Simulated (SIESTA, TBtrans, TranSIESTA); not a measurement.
# 2 layers of 2H-MoS2 between Sc(111) leads, the lead typed as fcc: electron transport, part 3 of 4

Which level of theory is enough for the transmission of 2 layers of 2H-MoS2 between Sc(111) leads, the lead typed as fcc? The current runs along the third cell vector; the first and last atoms are layers of the leads.

SIESTA 5.4.2, TranSIESTA 5.4.2 and TBtrans 5.4.2; PBE, numerical atomic orbitals (DZP), PseudoDojo norm-conserving files converted to PSML; other levels are named step by step (the session's first sound run).

So far, transmission at the Fermi level: step 4 (transmission at zero bias, case PBE, DZP) 0.258; step 6 (case basis SZP) 0.263; step 8 (LDA PseudoDojo norm-conserving, case functional LDA) 0.268.

## 10. Transmission at zero bias, case basis TZP

This step: PBE, numerical atomic orbitals (TZP), PseudoDojo norm-conserving files converted to PSML; open system by non-equilibrium Green functions (TBtrans 5.4.2).

TBT.fdf

```
TS.Voltage 0 eV
%block TBT.k
  16 0 0 0.0
  0 16 0 0.0
  0 0 1 0.0
%endblock TBT.k
%block TBT.Contour.line
  from -1.02 eV to 1.02 eV
  delta 0.04 eV
  method mid-rule
%endblock TBT.Contour.line
TBT.T.Bulk true
TBT.DOS.Gf true
TBT.T.Eig 0
TBT.Elecs.Eta 0.0001 eV
%include DEV.fdf
```

Command:

```console
$ OMP_NUM_THREADS=1 mpirun -n 4 tbtrans TBT.fdf > tzp.tbt0.out
```

The program printed:

```text
[set-up: chosen lines alone; mixer, timer, moment and ruler lines and repeats of a warning are left out throughout]
                           *  WELCOME TO TBtrans  *
reinit: Reading from file TBT.fdf
reinit: System Label: DEV
tbt: Number of transport k-points = 130
tbt: Electronic temperature (reference)             =  300.0000 K
tbt: No applied bias
tbt:           >> Electrodes <<
tbt: >> Left
tbt:   Chemical shift                               =    0.000000 eV
tbt:   Electronic temperature                       =  300.000000 K
[...]
tbt:   Electronic temperature                       =  300.000000 K
tbt:   Electrode self-energy imaginary Eta          =  0.1000E-03 eV
ts:              >> TBtrans contour <<
 Left principal cell is perfect!
 Right principal cell is perfect!
Region (13): [A]-device
  [ 4 -- 16 ]
  [ 1 -- 3 ]
  [ 4 -- 6 ]
  [ 17 -- 19 ]
  [ 14 -- 16 ]
Region (6): [TRI] device region
tbt: [memory] sum of electrode and sparse: 10.876 MB
tbt: Estimated file size of DEV.TBT.nc: 11.290 MB
[...]
Currents (ensure entire Fermi function window):
Left -> Right, V [V] / I [A]:  0.00000     V /  0.00000     A
Left -> Right, V [V] / P [W]:  0.00000     V /  0.00000     W
```

It took 77 s on 4 MPI ranks of Arm Neoverse V2, shared host; peak memory 0.21 GiB.

One spin. Transmission against energy, zero at the Fermi level:

```tsv
energy (eV)	transmission
-1.000	0.00392
-0.920	0.00733
-0.880	0.00764
-0.800	0.00205
-0.720	0.00133
-0.640	0.00142
-0.600	0.00152
-0.520	5.7e-4
-0.440	0.00217
-0.360	0.00555
-0.320	0.00552
-0.240	0.0130
-0.160	0.0275
-0.120	0.0534
-0.040	0.200
0.000	0.246
0.040	0.297
0.080	0.320
0.120	0.284
0.160	0.178
0.240	0.0531
0.320	0.118
0.360	0.118
0.400	0.120
0.440	0.106
0.520	0.126
0.600	0.132
0.640	0.111
0.720	0.200
0.800	0.261
0.880	0.234
0.920	0.194
1.000	0.206
```

The conductance is 0.237 G0, 3.9 % under that of the case PBE, DZP. Per area that is a resistance of 0.00504 Ω µm², or 3.94 fΩ m² once the contact resistance of the lead's 1.087 channels (thermal mean) is taken off.

## 11. Self-consistent junction, 0 V

This step: PBE, numerical atomic orbitals (TZP), PseudoDojo norm-conserving files converted to PSML; open system by non-equilibrium Green functions (TranSIESTA 5.4.2).

Changed here: basis TZP, energy shift 0.002 Ry. A smaller basis is cheaper as a rule and a larger one more complete; the conductance shows what that is worth. The electrode was run again at this level first.

DEV.fdf

```
SystemLabel DEV
NumberOfAtoms 19
NumberOfSpecies 3
%block ChemicalSpeciesLabel
  1 21 Sc
  2 16 S
  3 42 Mo
%endblock ChemicalSpeciesLabel
LatticeConstant 1.0 Ang
%block LatticeVectors
  3.266833 0.000000 0.000000
  1.633417 2.829161 0.000000
  0.000000 0.000000 45.848299
%endblock LatticeVectors
AtomicCoordinatesFormat Ang
%block AtomicCoordinatesAndAtomicSpecies
  0.000000 0.000000 1.333679 1
  1.633417 0.943054 4.001037 1
  3.266833 1.886107 6.668396 1
  0.000000 0.000000 9.335754 1
  1.633417 0.943054 12.003112 1
  3.266833 1.886107 14.670470 1
  0.000000 0.000000 16.970470 2
  1.633417 0.943054 18.530470 3
  0.000000 0.000000 20.090470 2
  1.633417 0.943054 23.090470 2
  0.000000 0.000000 24.650470 3
  1.633417 0.943054 26.210470 2
  3.266833 1.886107 28.510470 1
  0.000000 0.000000 31.177829 1
  1.633417 0.943054 33.845187 1
  3.266833 1.886107 36.512545 1
  0.000000 0.000000 39.179903 1
  1.633417 0.943054 41.847262 1
  3.266833 1.886107 44.514620 1
%endblock AtomicCoordinatesAndAtomicSpecies
XC.Functional GGA
XC.Authors PBE
PAO.BasisSize TZP
PAO.EnergyShift 0.002 Ry
PAO.SplitNorm 0.15
Mesh.Cutoff 300 Ry
ElectronicTemperature 300 K
Spin non-polarized
MaxSCFIterations 200
SCF.MustConverge true
SCF.DM.Tolerance 0.002
SCF.H.Tolerance 0.03 eV
TS.SCF.DM.Tolerance 0.0001
TS.SCF.H.Tolerance 2.205e-04 Ry
SCF.Mixer.Method Pulay
SCF.Mixer.Weight 0.05
SCF.Mixer.History 10
WriteMullikenPop 1
%block kgrid.MonkhorstPack
  8 0 0 0.0
  0 8 0 0.0
  0 0 2 0.0
%endblock kgrid.MonkhorstPack
%block TS.Elecs
  Left
  Right
%endblock TS.Elecs
%block TS.Elec.Left
  HS ELEC.TSHS
  DM-init bulk
  chemical-potential Left
  semi-inf-direction -A3
  electrode-position 1
  bulk true
  Eta 0.0001 eV
  Out-of-core true
  tbt.Out-of-core false
%endblock TS.Elec.Left
%block TS.Elec.Right
  HS ELEC.TSHS
  DM-init bulk
  chemical-potential Right
  semi-inf-direction +A3
  electrode-position end -1
  bulk true
  Eta 0.0001 eV
  Out-of-core true
  tbt.Out-of-core false
%endblock TS.Elec.Right
%block TS.ChemPots
  Left
  Right
%endblock TS.ChemPots
%block TS.ChemPot.Left
  mu V/2
  contour.eq
    begin
      C-Left
      T-Left
    end
%endblock TS.ChemPot.Left
%block TS.Contour.C-Left
  part circle
  from -80.0 eV + V/2 to -10 kT + V/2
  points 40
  method g-legendre
%endblock TS.Contour.C-Left
%block TS.Contour.T-Left
  part tail
  from prev to inf
  points 10
  method g-fermi
%endblock TS.Contour.T-Left
%block TS.ChemPot.Right
  mu -V/2
  contour.eq
    begin
      C-Right
      T-Right
    end
%endblock TS.ChemPot.Right
%block TS.Contour.C-Right
  part circle
  from -80.0 eV - V/2 to -10 kT - V/2
  points 40
  method g-legendre
%endblock TS.Contour.C-Right
%block TS.Contour.T-Right
  part tail
  from prev to inf
  points 10
  method g-fermi
%endblock TS.Contour.T-Right
TS.Elecs.Neglect.Principal true
TS.Contours.Eq.Pole 2.5 eV
%block TS.Contours.nEq
  neq
%endblock TS.Contours.nEq
%block TS.Contour.nEq.neq
  part line
  from -|V|/2 - 5 kT to |V|/2 + 5 kT
  delta 0.02 eV
  method mid-rule
%endblock TS.Contour.nEq.neq
Diag.ParallelOverK true
SaveElectrostaticPotential true
DM.UseSaveDM true
SolutionMethod transiesta
TS.Voltage 0 eV
TS.SCF.dQ.Converge false
TS.Contours.nEq.Eta 0.005 eV
```

Command:

```console
$ OMP_NUM_THREADS=1 mpirun -n 4 siesta DEV.fdf > long.scf0.out
```

The program printed:

```text
[set-up: chosen lines alone; mixer, timer, moment and ruler lines and repeats of a warning are left out throughout]
                           *  WELCOME TO SIESTA  *
reinit: Reading from file DEV.fdf
reinit: System Label: DEV
Semicore shell(s) with  8 electrons included in the valence for Sc
Semicore shell(s) with  8 electrons included in the valence for Mo
# WARNING: This information might be incomplete!
siesta: System type = bulk
initatomlists: Number of atoms, orbitals, and projectors:     19   443   342
redata: Spin configuration                          = none
redata: Mesh Cutoff                                 =   300.0000 Ry
redata: Max. number of SCF Iter                     =      200
Total number of electrons:   195.000000
siesta: k-grid: Number of k-points = 77
Electrode: Left has very few k-points in the semi-infinite direction, at least 20 is recommended.
ts: Voltage                                         =    0.0000 Volts
ts: Electronic temperature                          =  300.000000 K
ts: Solution method                                 =    BTD
ts:           >> Electrodes <<
ts: >> Left
ts:   Semi-infinite direction for electrode         = negative wrt. E3
ts:   Chemical shift                                =    0.000000 eV
ts:   Electronic temperature                        =  300.000000 K
ts:   Bulk H, S in electrode region                 =    T
ts: >> Right
ts:   Semi-infinite direction for electrode         = positive wrt. E3
ts:   Chemical shift                                =    0.000000 eV
ts:   Electronic temperature                        =  300.000000 K
ts:   Bulk H, S in electrode region                 =    T
ts:            >> Residual contour <<
ts:    Number of poles                              =   16
ts:          >> Equilibrium contour <<
 Left principal cell is extending out with 96 elements:
    Atom 3 connects with atom 1
    Orbital 59 connects with orbital 9
    Hamiltonian value: |H(59,12234)|@R=2 =  0.688E-08 eV
    Overlap          :  S(59,12234)|@R=2 =   0.00
 Right principal cell is extending out with 96 elements:
    Atom 1 connects with atom 3
    Orbital 9 connects with orbital 59
    Hamiltonian value: |H(9,18884)|@R=-2 =  0.688E-08 eV
    Overlap          :  S(9,18884)|@R=-2 =   0.00
Attempting to read DM, EDM from TSDE file... Failed...
Attempting to read DM from file... Failed...
transiesta: Initialization run using siesta
InitMesh: MESH = 30 x 30 x 480 = 432000
InitMesh: Mesh cutoff (required, used) =   300.000   302.927 Ry
[...]
iscf     Eharris(eV)        E_KS(eV)     FreeEng(eV)     dDmax    Ef(eV) dHmax(eV)
   scf:    1   -18124.123868   -20842.503012   -20842.540449  1.131836 -5.704364633.787881
   scf:    2   128941.273372    23244.067025    23244.047433  9.858177-26.248777**********
   scf:    3   -35254.923959   -17814.278457   -17814.344161  9.517417 -7.214909**********
   scf:    4   -16916.086321   -17386.683110   -17386.726090  0.254405 -7.526088**********
   scf:    5    -7833.159897   -19641.741738   -19641.799669  2.040111 -5.072633889.062398
[... further lines left out ...]
ts-scf:  198   -25092.657349   -25114.631805   -25114.631805  2.584583 -6.641916147.743515
ts-q:   231.596    32.229    -0.162    32.229  -206.002 -0.104E+03
ts-scf:  199   936763.982080   331284.845727   331284.845727919.699833 -6.641916**********
ts-q:   132.794    32.229     0.179    32.229    -6.522 -0.332E+01
ts-scf:  200   -44113.386738   -25033.791392   -25033.791392923.299304 -6.641916173.846929
SCF_NOT_CONV: SCF did not converge in maximum number of steps (required).
[...]
Stopping Program from Node:    0
```

Run time: 42 min. Hardware: 4 MPI ranks; peak memory 1.7 GiB.

The run stopped without converging, so none of its numbers is a property of the system.

The cycle did not settle within its cap; gentler mixing or a higher electronic temperature are the usual first tries.

## 12. Levels compared

This step: transmission of one junction over levels of basis, functional and code, with cost (SIESTA post-processed).

The levels are set side by side. They share one geometry, unless a row names other leads, so they differ by the settings that each row names.

Times from shared hosts. Ladder, by row:

```tsv
level	program	T at E_F, sum over listed spins	conductance (G0)	r.m.s. of T(E) from the first row	core-minutes, all zero-bias steps
PBE, DZP	TBtrans	0.2582	0.2462	0	25.23
basis SZP	TBtrans	0.2627	0.2508	0.01919	9.32
functional LDA	TBtrans	0.2682	0.2524	0.02031	24.8
basis TZP	TBtrans	0.2462	0.2366	0.01265	84.87
```

1e-10 stands for smaller values and for energies where a level's lead has no channel. Transmission against energy, zero at the Fermi level:

```tsv
energy (eV)	PBE, DZP	basis SZP	functional LDA	basis TZP
-1.000	0.00398	0.00377	0.00522	0.00392
-0.920	0.00946	0.00442	0.00666	0.00733
-0.840	0.00181	0.00165	0.00232	0.00174
-0.760	0.00253	0.00232	0.00348	0.00248
-0.680	0.00148	0.00137	0.00194	0.00142
-0.600	0.00157	0.00137	0.00229	0.00152
-0.520	0.00100	2.6e-5	9.9e-6	5.7e-4
-0.440	0.00136	0.00168	1.0e-3	0.00217
-0.360	0.00614	0.00580	0.00663	0.00555
-0.280	0.00649	0.00663	0.00628	0.00571
-0.200	0.0206	0.0171	0.0263	0.0183
-0.120	0.0585	0.0704	0.0742	0.0534
-0.040	0.212	0.219	0.206	0.200
0.000	0.258	0.263	0.268	0.246
0.040	0.306	0.321	0.309	0.297
0.080	0.320	0.308	0.312	0.320
0.120	0.292	0.300	0.311	0.284
0.200	0.113	0.0992	0.0945	0.0992
0.280	0.0792	0.0869	0.0912	0.0833
0.360	0.126	0.116	0.149	0.118
0.440	0.116	0.0788	0.130	0.106
0.520	0.114	0.0673	0.115	0.126
0.600	0.132	0.106	0.116	0.132
0.680	0.149	0.129	0.202	0.185
0.760	0.205	0.218	0.216	0.202
0.800	0.254	0.217	0.296	0.261
0.840	0.233	0.234	0.255	0.246
0.920	0.252	0.223	0.224	0.194
1.000	0.237	0.224	0.231	0.206
```

## 13. The electrode run with other settings

This step: PBE, numerical atomic orbitals (DZP), PseudoDojo norm-conserving files converted to PSML; periodic bulk run (SIESTA 5.4.2).

System of this step: principal layer of the lead. The cell holds 3 atoms: 3 Sc. Its edges and angles: a = 3.267 Å, b = 3.267 Å, c = 8.802 Å, α = 90.0°, β = 90.0°, γ = 60.0°. The structure's axis is c.

ELEC.fdf

```
SystemLabel ELEC
NumberOfAtoms 3
NumberOfSpecies 3
%block ChemicalSpeciesLabel
  1 21 Sc
  2 16 S
  3 42 Mo
%endblock ChemicalSpeciesLabel
LatticeConstant 1.0 Ang
%block LatticeVectors
  3.266833 0.000000 0.000000
  1.633417 2.829161 0.000000
  0.000000 0.000000 8.802300
%endblock LatticeVectors
AtomicCoordinatesFormat Ang
%block AtomicCoordinatesAndAtomicSpecies
  0.000000 0.000000 1.333679 1
  1.633417 0.943054 4.001037 1
  3.266833 1.886107 6.668396 1
%endblock AtomicCoordinatesAndAtomicSpecies
XC.Functional GGA
XC.Authors PBE
PAO.BasisSize DZP
PAO.EnergyShift 0.01 Ry
PAO.SplitNorm 0.15
Mesh.Cutoff 300 Ry
ElectronicTemperature 300 K
Spin non-polarized
MaxSCFIterations 75
SCF.MustConverge true
SCF.DM.Tolerance 0.0001
SCF.H.Tolerance 0.001 eV
SCF.Mixer.Method Pulay
SCF.Mixer.Weight 0.05
SCF.Mixer.History 10
WriteMullikenPop 1
%block kgrid.MonkhorstPack
  8 0 0 0.0
  0 8 0 0.0
  0 0 12 0.0
%endblock kgrid.MonkhorstPack
Diag.ParallelOverK true
TS.HS.Save true
TS.DE.Save true
```

Command:

```console
$ OMP_NUM_THREADS=1 mpirun -n 4 siesta ELEC.fdf > dzp.v0.lead.out
```

The program printed:

```text
[set-up: chosen lines alone; mixer, timer, moment and ruler lines and repeats of a warning are left out throughout]
                           *  WELCOME TO SIESTA  *
reinit: Reading from file ELEC.fdf
reinit: System Label: ELEC
Semicore shell(s) with  8 electrons included in the valence for Sc
Semicore shell(s) with  8 electrons included in the valence for Mo
%block PAO.Basis                 # Define Basis set
# WARNING: This information might be incomplete!
Sc                    5                    # Species label, number of l-shells
 n=3   0   1                         # n, l, Nzeta
   2.997
   1.000
 n=4   0   2                         # n, l, Nzeta
   7.953      5.996
   1.000      1.000
 n=3   1   1                         # n, l, Nzeta
   3.380
   1.000
 n=4   1   1                         # n, l, Nzeta
   7.953
   1.000
 n=3   2   2                         # n, l, Nzeta
   5.796      3.913
   1.000      1.000
S                     2                    # Species label, number of l-shells
 n=3   0   2                         # n, l, Nzeta
   4.449      3.085
   1.000      1.000
 n=3   1   2 P   1                   # n, l, Nzeta, Polarization, NzetaPol
   5.501      3.851
   1.000      1.000
Mo                    5                    # Species label, number of l-shells
 n=4   0   1                         # n, l, Nzeta
   2.931
   1.000
 n=5   0   2                         # n, l, Nzeta
   7.780      5.825
   1.000      1.000
 n=4   1   1                         # n, l, Nzeta
   3.346
   1.000
 n=5   1   1                         # n, l, Nzeta
   7.780
   1.000
 n=4   2   2                         # n, l, Nzeta
   5.681      3.889
   1.000      1.000
%endblock PAO.Basis
siesta: System type = bulk
initatomlists: Number of atoms, orbitals, and projectors:      3    57    54
redata: Spin configuration                          = none
redata: Mesh Cutoff                                 =   300.0000 Ry
redata: Max. number of SCF Iter                     =       75
Total number of electrons:    33.000000
siesta: k-grid: Number of k-points = 424
Attempting to read DM from file... Failed...
InitMesh: MESH = 30 x 30 x 96 = 86400
InitMesh: Mesh cutoff (required, used) =   300.000   310.763 Ry
[...]
iscf     Eharris(eV)        E_KS(eV)     FreeEng(eV)     dDmax    Ef(eV) dHmax(eV)
   scf:    1    -3928.257221    -3944.434510    -3944.438522  1.601158 -4.192496  7.254153
   scf:    2    -3947.853828    -3947.103263    -3947.112274  0.117177 -4.221457  4.125798
   scf:    3    -3947.544613    -3947.341088    -3947.350193  0.020900 -4.274745  3.563738
   scf:    4    -3948.645857    -3948.224714    -3948.232189  0.138734 -4.783114  0.257454
   scf:    5    -3948.110003    -3948.196519    -3948.204151  0.009599 -4.731837  1.217249
   scf:    6    -3947.997412    -3948.179979    -3948.187547  0.023802 -4.768095  1.290138
   scf:    7    -3948.209099    -3948.195120    -3948.202728  0.002182 -4.769869  1.106661
   scf:    8    -3948.243469    -3948.234237    -3948.241914  0.010257 -4.771065  0.131804
   scf:    9    -3948.234897    -3948.234650    -3948.242341  0.000909 -4.766877  0.058835
   scf:   10    -3948.234333    -3948.234653    -3948.242360  0.000764 -4.763264  0.049385
   scf:   11    -3948.234806    -3948.234776    -3948.242466  0.001306 -4.766867  0.003833
   scf:   12    -3948.234766    -3948.234773    -3948.242465  0.000227 -4.765418  0.009321
   scf:   13    -3948.234773    -3948.234774    -3948.242467  0.000170 -4.766381  0.003964
   scf:   14    -3948.234777    -3948.234776    -3948.242467  0.000061 -4.766395  0.001738
   scf:   15    -3948.234776    -3948.234776    -3948.242468  0.000016 -4.766361  0.000231
SCF Convergence by DM+H criterion
max |DM_out - DM_in|         :     0.0000164479
max |H_out - H_in|      (eV) :     0.0002312356
SCF cycle converged after 15 iterations
[...]
siesta: E_KS(eV) =            -3948.2348
[...]
Max    0.350278    constrained
[...]
siesta: Final energy (eV):
siesta:  Band Struct. =    -975.500549
siesta:       Kinetic =    1448.741698
siesta:       Hartree =     958.146259
siesta:         Edftu =       0.000000
siesta:       Eso     =       0.000000
siesta:    Ext. field =       0.000000
siesta:         Exch. =    -613.640076
siesta:         Corr. =     -44.431700
siesta:     Bulk bias =       0.000000
siesta:   Exch.-corr. =    -658.071777
siesta:  Ion-electron =   -3673.816898
siesta:       Ion-ion =   -2023.234059
siesta:       Ekinion =       0.000000
siesta: D3 dispersion =       0.000000
siesta:         Total =   -3948.234776
siesta:         Fermi =      -4.766361
siesta: Atomic forces (eV/Ang):
siesta:      1   -0.000057   -0.000033   -0.347850
siesta:      2   -0.000000   -0.000001   -0.000132
siesta:      3    0.000058    0.000034    0.350278
siesta: ----------------------------------------
siesta:    Tot    0.000001   -0.000000    0.002296
[...]
WARNING: BASIS_ENTHALPY and BASIS_HARRIS_ENTHALPY files are deprecated. They will be removed in future releases.
[...]
Mulliken Atomic Populations:
Atom #   charge [q] valence [e]  Species
     1     0.006192   10.993808  Sc
     2    -0.012344   11.012344  Sc
     3     0.006153   10.993847  Sc
--------------------
 Total    -0.000000
[...]
Job completed
Job completed
```

The job ended after 9 s (4 MPI ranks; peak memory 0.75 GiB).

The run finished. A setting was moved off its sound value on purpose, so it serves as a test and not as the result.

The fault put into the input: an electrode period that doesn't match its atoms (period = 8.8023).

The electrode cell no longer repeats the junction's end layers, so its self-energy belongs to another crystal; the period must be that of the atoms.

[end of part 3 of 4]

[Logs are printed without paths, hosts, clocks, repeated set-up lines and the standing remarks that a program may print on its own settings, such as how far it seeks lower states.]

[Hosts, paths, dates, database ids (printed as entryN), source tags and the programs' standing remarks are cut or masked in the printed files.]

[The hand estimate by Mott's formula is printed only where it lies within 25 % of the full integral.]
